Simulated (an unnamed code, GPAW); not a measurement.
## 2H-MoOSe monolayer: dipole along the normal against field, fitted and tested on a withheld row

System: 2H-MoOSe monolayer, 1 Se, 1 Mo and 1 O in the cell. Cell as run: a = 3.068, b = 3.068, c = 20.881 Å, angles 90.0, 90.0, 120.0°, 3 atoms.

Method: unnamed-code plane waves; layer without images along its normal, relaxation of atoms and in-plane cell; induced dipole against applied field (GPAW 26.7.0 and the unnamed code). Settings shared by all rows: cutoff 500 eV. The levels nearest the Fermi level on the mesh lie 0.766 eV apart, so the slab is gapped there: the smearing puts the Fermi level inside the gap, and from either face the ionisation energy is the work function plus 0.37 eV. Both are Kohn-Sham levels on the mesh, and semilocal gaps are too small, so the affinity tends to come out too large and the ionisation energy too small. The layer's cell and atoms come from the relaxation; spin-orbit coupling and temperature are left out.

Results; the value marked ? is withheld:

```csv
field (V/Å),dipole along the normal (e·Å)
-0.2,-0.1448
-0.1,-0.1244
-0.05,-0.1142
0,-0.1039
0.05,-0.0937
0.1,-0.0835
0.2,?
0.3,-0.0424
```

What dipole along the normal should the row at field = 0.2 V/Å hold? Fit a suitable law to the other rows.

**Law.** In a weak field the induced dipole is proportional to the field, so the points should lie on a straight line whose intercept is the permanent dipole. In symbols, p = c0 + c1 F, with dipole along the normal in e·Å.

**Fit.** Least squares on 7 rows: the means are 0.0142857 for F and -0.100986 for the value; the sums about the means are Sxx = 0.153571 and Sxy = 0.0314536. So c1 = Sxy/Sxx = 0.204814 and c0 = -0.100986 − c1 × 0.0142857 = -0.103912.

```csv
field (V/Å),computed,fit,computed − fit
-0.2,-0.1448,-0.14487,0.00007
-0.1,-0.1244,-0.12439,-0.00001
-0.05,-0.1142,-0.11415,-0.00005
0,-0.1039,-0.10391,0.00001
0.05,-0.0937,-0.09367,-0.00003
0.1,-0.0835,-0.08343,-0.00007
0.3,-0.0424,-0.04247,0.00007
```

The slope, 0.205 e Å²/V, is the response of the cell; times 14.40 eV Å it is a polarisability volume α of 2.95 Å³. Over the cell's area of 8.149 Å², 4πα/A = 4.55 Å, which in a slab model is d (1 − 1/ε).

**Prediction.** At field = 0.2 V/Å the law predicts -0.06295 e·Å. The computed value is -0.0629 e·Å, within one unit of its last digit of the prediction. The row lies between fitted rows, so this is an interpolation. The miss is of the size of the rounding of the printed values.

Measured cost of this study's runs, whether or not they are used above (GPAW, whole script, PBE, MoSeO, 3 atoms, k-mesh 12×12, cutoff 500 eV): 8 runs, 19 to 63 s each, on 1 thread of Intel Xeon Platinum 8488C (Sapphire Rapids), shared host.

[Logs are printed without paths, hosts, clocks, repeated set-up lines and the standing remarks that a program may print on its own settings, such as how far it seeks lower states.]

[Hosts, paths, dates, database ids (printed as entryN), source tags and the programs' standing remarks are cut or masked in the printed files.]
